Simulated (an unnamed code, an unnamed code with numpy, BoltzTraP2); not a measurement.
# NaLiCl2 (invented, CuAu-ordered zincblende type): deformation potentials from strained cells, part 2 of 2

Wanted: volume and shear deformation potentials of NaLiCl2 (invented, CuAu-ordered zincblende type), with elastic constants from the same runs. The cell was relaxed beforehand at this level; its volume lies 0.9 % over that of the starting entry.

unnamed code; DFT PBE, scalar-relativistic, plane waves, PAW.

So far. Step 5 (Strained cell: uniform, -0.5 %): The pressure is 0.32 GPa.

## (8) Strained cell: along z, +0.5 %

A stretch along z gives the potentials and stresses for that axis.

The cell differs from the one that the last finished run ended in (a 4.103 → 4.124 Å, c 5.974 → 6.004 Å).

The input, input.yaml:

```yaml
crystal:
  lattice:
    - [4.123931453, 0.0, 0.0]
    - [0.0, 4.123931453, 0.0]
    - [0.0, 0.0, 6.0039183181]
  atoms:
    - { symbol: Li, position: [0.0, 0.0, 0.0] }
    - { symbol: Na, position: [0.5, 0.5, 0.5] }
    - { symbol: Cl, position: [0.0, 0.5, 0.2143288589] }
    - { symbol: Cl, position: [0.5, 0.0, 0.7856711411] }
kpoints:
  mp_grid: { grid: [4, 4, 4] }
hamiltonian:
  xc: pbe
scf:
  occupations: { method: gaussian, width: 0.01 }
  n_extra_bands: 8
output:
  forces: true
  stress: true
  eigenvalues: true
  eigenstates: { kpoints: [[0.0, 0.0, 0.0], [0.0, 0.0, 0.0]] }
  write_potential: true
  volumetric_format: npy
relax:
  adjacent_minimum: "off"
  f_tol: 0.002
  max_steps: 30
```

Command:

```
$ dft run input.yaml --threads 2 --pin off --max-ram 5120MiB --backend cpu --events-out ev --progress --plain --runs-dir out
```

Numbers of over 12 decimals in the logs are rounded to 6 here.

What it wrote:

```text
[...]
Crystal: 4 atoms, lattice volume = 102.108 Å³
Basis set: ecut = 420 eV, 1965 PW (Γ), exchange–correlation on 60×60×90 points (8 copies of the dense FFT grid, shifted against one another)
Bands: 21, of which v1, the nominal top of the filled ones, is band 13 counted from 1 (12 counted from 0)
Symmetry: 8 space group operations
[...]
k-point 17: bands = [... 9 lower, -1.7044, -1.3817, -1.3817, -1.3670, 7.1312, 7.1312, 8.5906, 9.3684, ... 4 higher]
--- Relaxed structure (2 steps of the walk, 2 accepted, 0 SCFs on fresh bases) ---
  F+E_penalty+E_count = -3857.24448194 eV   max|allowed force component| = 8.781e-4 eV/Å
  atoms:
    - { symbol: Li, position: [0, 0.0, 0] }
    - { symbol: Na, position: [0.5, 0.5, 0.500000] }
    - { symbol: Cl, position: [0, 0.5, 0.214532] }
    - { symbol: Cl, position: [0.5, 0.0, 0.785468] }
[key lines of the parts left out:]
SCF converged after 4 iterations
Free energy (F): -3857.244482 eV
Fermi energy:    1.842087 eV
P = ⅓ Tr σ = -0.1007 GPa (-1.007 kbar)
```

It took 3.6 s on 2 threads of Arm Neoverse V2, shared host; peak memory 0.37 GiB; 6.9 s of CPU time.

From the run's Fermi level; bands 1 to 13 are filled. Levels at the listed points:

```csv
k1,k2,k3,band 11 (eV),band 12 (eV),band 13 (eV),band 14 (eV),band 15 (eV),band 16 (eV)
0,0,0,-2.668,-2.566,-2.566,2.566,4.17,6.697
0,0,0,-2.668,-2.566,-2.566,2.566,4.17,6.697
```

## (9) Strained cell: along z, -0.5 %

The opposite sign, so that central differences cancel the even orders.

The cell differs from the one that the last finished run ended in (c 6.004 → 5.944 Å).

Edit input.yaml of step 8 so:

```diff
@@ -4,3 +4,3 @@
     - [0.0, 4.123931453, 0.0]
-    - [0.0, 0.0, 6.0039183181]
+    - [0.0, 0.0, 5.9441778373]
   atoms:
```

What it wrote:

```text
[...]
Crystal: 4 atoms, lattice volume = 101.092 Å³
Basis set: ecut = 420 eV, 1939 PW (Γ), exchange–correlation on 60×60×80 points (8 copies of the dense FFT grid, shifted against one another)
Bands: 21, of which v1, the nominal top of the filled ones, is band 13 counted from 1 (12 counted from 0)
Symmetry: 8 space group operations
[...]
k-point 17: bands = [... 9 lower, -1.6555, -1.3339, -1.3339, -1.3125, 7.2219, 7.2219, 8.6640, 9.4745, ... 4 higher]
--- Relaxed structure (2 steps of the walk, 2 accepted, 0 SCFs on fresh bases) ---
  F+E_penalty+E_count = -3857.24448886 eV   max|allowed force component| = 1.110e-3 eV/Å
  atoms:
    - { symbol: Li, position: [0, 0.0, 0] }
    - { symbol: Na, position: [0.5, 0.5, 0.5] }
    - { symbol: Cl, position: [0, 0.5, 0.214100] }
    - { symbol: Cl, position: [0.5, 0.0, 0.785900] }
[key lines of the parts left out:]
SCF converged after 4 iterations
Free energy (F): -3857.244489 eV
Fermi energy:    1.911544 eV
P = ⅓ Tr σ = 0.1081 GPa (1.081 kbar)
```

Run time: 3.3 s. Hardware: 2 threads; peak memory 0.36 GiB; 6.4 s of CPU time.

From the run's Fermi level; bands 1 to 13 are filled. Levels at the listed points:

```csv
k1,k2,k3,band 11 (eV),band 12 (eV),band 13 (eV),band 14 (eV),band 15 (eV),band 16 (eV)
0,0,0,-2.675,-2.582,-2.582,2.582,4.158,6.668
0,0,0,-2.675,-2.582,-2.582,2.582,4.158,6.668
```

## (10) Deformation potentials

Levels of different cells share no zero. Differences between bands need none; single edges are taken against the potential at the nuclei and a deep semicore band.

This step: DFT PBE, scalar-relativistic, plane waves, PAW (unnamed code with numpy post-processing).

Numbers from this step:

```
modulus for uniform scaling (Voigt)     : 20.2 GPa
conduction volume potential             : -0.538 eV, from the deepest semicore band
valence volume potential                : 1.972 eV, from the deepest semicore band
longitudinal constants                  : 29.8, 29.8, 25.8 GPa, along x, y and z of the run's Cartesian frame, ions relaxed
effective acoustic potentials           : 0.55, 2.74 eV, electrons and holes, as the scattering model takes them: the volume part, with a shear part where a uniaxial potential or b and d were obtained; below cubic symmetry the r.m.s. over the strain directions that were run, each counted once
bulk modulus                            : 20 GPa
volume deformation potential of the gap : -2.509 eV, dE_gap/dlnV
pressure coefficient of the gap         : 118.6 meV/GPa
```

Central differences at +-0.005; hydro per unit volume strain; mean over a degenerate set; potential at the nuclei: smooth potential under a Gaussian of 0.2 Å, mean over atoms; neither reference gives absolute potentials. Deformation, by row:

```csv
strain,band,point,kx (Å⁻¹),ky (Å⁻¹),kz (Å⁻¹),"dE/d(strain), from the electrostatic potential at the nuclei (eV)",the same from the deepest semicore band (eV),lowest branch less the mean (eV),highest branch less the mean (eV)
hydro,conduction,Γ,0,0,0,-1.428,-0.538,-,-
hydro,valence,Γ,0,0,0,1.082,1.972,0,0
xx,conduction,Γ,0,0,0,-1.299,-0.772,-,-
xx,valence,Γ,0,0,0,0.822,1.349,-1.68,1.68
zz,conduction,Γ,0,0,0,-1.686,-0.069,-,-
zz,valence,Γ,0,0,0,1.6,3.216,0,0
```

One per cent more volume, by uniform scaling, moves the gap of 5.15 eV by -25 meV.

## (11) Results

```yaml
modulus_for_uniform_scaling_voigt: 20.2 GPa
conduction_volume_potential: -0.538 eV, from the deepest semicore band
valence_volume_potential: 1.972 eV, from the deepest semicore band
longitudinal_constants: 29.8, 29.8, 25.8 GPa, along x, y and z of the run's Cartesian frame, ions relaxed
effective_acoustic_potentials: 0.55, 2.74 eV, electrons and holes, as the scattering model takes them: the volume part, with a shear part where a uniaxial potential or b and d were obtained; below cubic symmetry the r.m.s. over the strain directions that were run, each counted once
bulk_modulus: 20 GPa
volume_deformation_potential_of_the_gap: -2.509 eV, dE_gap/dlnV
pressure_coefficient_of_the_gap: 118.6 meV/GPa
```

What this shows: The gap changes by -2.51 eV per unit of uniform volume strain, and by 119 meV per GPa of hydrostatic pressure. Uniform shrinking of the cell opens the gap. Differences between bands need no reference. Shifts of a single edge depend on the reference, and neither one used here is absolute. The structure was built on a prototype and is not known to exist; its stability against other structures was not tested. Below cubic symmetry pressure strains the axes unequally, so the pressure coefficient is built from the potentials along the axes and differs from −a/B.

[Launcher and loader lines and one remark on files are left out of these logs.]

[Logs are printed without paths, hosts, clocks, repeated set-up lines and the standing remarks that a program may print on its own settings, such as how far it seeks lower states.]

[Hosts, paths, dates, database ids (printed as entryN), source tags and the programs' standing remarks are cut or masked in the printed files.]
